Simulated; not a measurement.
# GePt (model cell, started as wurtzite), mode at q = (0, -0.5, 0) of 21.8i cm⁻¹, pattern of space group no. 26: energy from the parent against largest atomic shift, fitted and tested on a withheld row

System: GePt (model cell, started as wurtzite), mode at q = (0, -0.5, 0) of 21.8i cm⁻¹, pattern of space group no. 26, 4 Pt and 4 Ge in the cell. Cell as run: a = 3.928, b = 6.681, c = 6.804 Å, angles 90.0, 90.0, 90.0°, 8 atoms. From the study “GePt (model cell, started as wurtzite): following an unstable mode”.

Method: DFT PBE, scalar-relativistic, plane waves, PAW. Settings shared by all rows: cutoff 420 eV, Methfessel-Paxton occupations, smearing width 0.2 eV. Each path keeps the symmetry of its pattern, so a lower phase may lie along a pattern not tried. The q mesh stands for a supercell only 7.9 Å across, so branches between the solved wavevectors are rough. Spin-orbit coupling is left out, which can matter for the heavy elements here. A phonon run warned that its eigensolver left some bands unconverged in a pass. The starting cell was built on a prototype and not taken from a measurement, so the phase need not exist.

The table, with one value held back:

| largest atomic shift (Å) | energy from the parent (meV/atom) |
| --- | --- |
| 0 | 0.00 |
| 0.04 | -0.14 |
| 0.08 | -0.52 |
| 0.14 | ? |
| 0.22 | 0.43 |
| 0.32 | 11.57 |

Choose a law, fit it, and give the withheld energy from the parent (largest atomic shift = 0.14 Å).

**Law.** Measured from the parent, where it is zero, the energy is expanded in even powers of the amplitude, as for a mode whose two signs are alike. In symbols, E = c2 u² + c4 u⁴ + c6 u⁶, with energy from the parent in meV/atom.

**Fit.** Least squares on 4 rows gives c2 = -95.3108, c4 = 2259.07 and c6 = -2196.3.

| largest atomic shift (Å) | computed | fit | computed − fit |
| --- | --- | --- | --- |
| 0.04 | -0.14 | -0.147 | 0.007 |
| 0.08 | -0.52 | -0.518 | -0.002 |
| 0.22 | 0.43 | 0.430 | 0.000 |
| 0.32 | 11.57 | 11.570 | 0.000 |

The quadratic term is negative, so the parent is unstable along this mode; the fit's minimum lies at u = 0.148 Å, 1.03 meV/atom down.

**Prediction.** At largest atomic shift = 0.14 Å the law predicts -1.017 meV/atom. The computed value is -1.05 meV/atom, 0.033 below the prediction. The row lies between fitted rows, so this is an interpolation.

Measured cost of this study's runs, whether or not they are used above (GePt, cutoff 420 eV), all on 4 threads of Arm Neoverse V1, shared host:

| run | level | atoms | k-mesh | q-mesh | runs | wall time |
| --- | --- | --- | --- | --- | --- | --- |
| SCF | PBE | 4 | 6×6×4 | – | 1 | 2.1 s |
| cell relaxation | PBE | 4 | 12×12×6 | – | 2 | 23 to 38 s each |
| SCF | PBE, spin-orbit | 4 | 12×12×6 | – | 1 | 41 s |
| DFPT phonons | PBE | 4 | 12×12×6 | – | 1 | 2.2 min |
| DFPT phonons | PBE | 4 | 12×12×6 | 2×2×2 | 1 | 13 min |
| SCF | PBE | 8 | 10×6×6 | – | 7 | 32 to 50 s each |

[Hosts, paths, dates, database ids (printed as entryN), source tags and the programs' standing remarks are cut or masked in the printed files.]
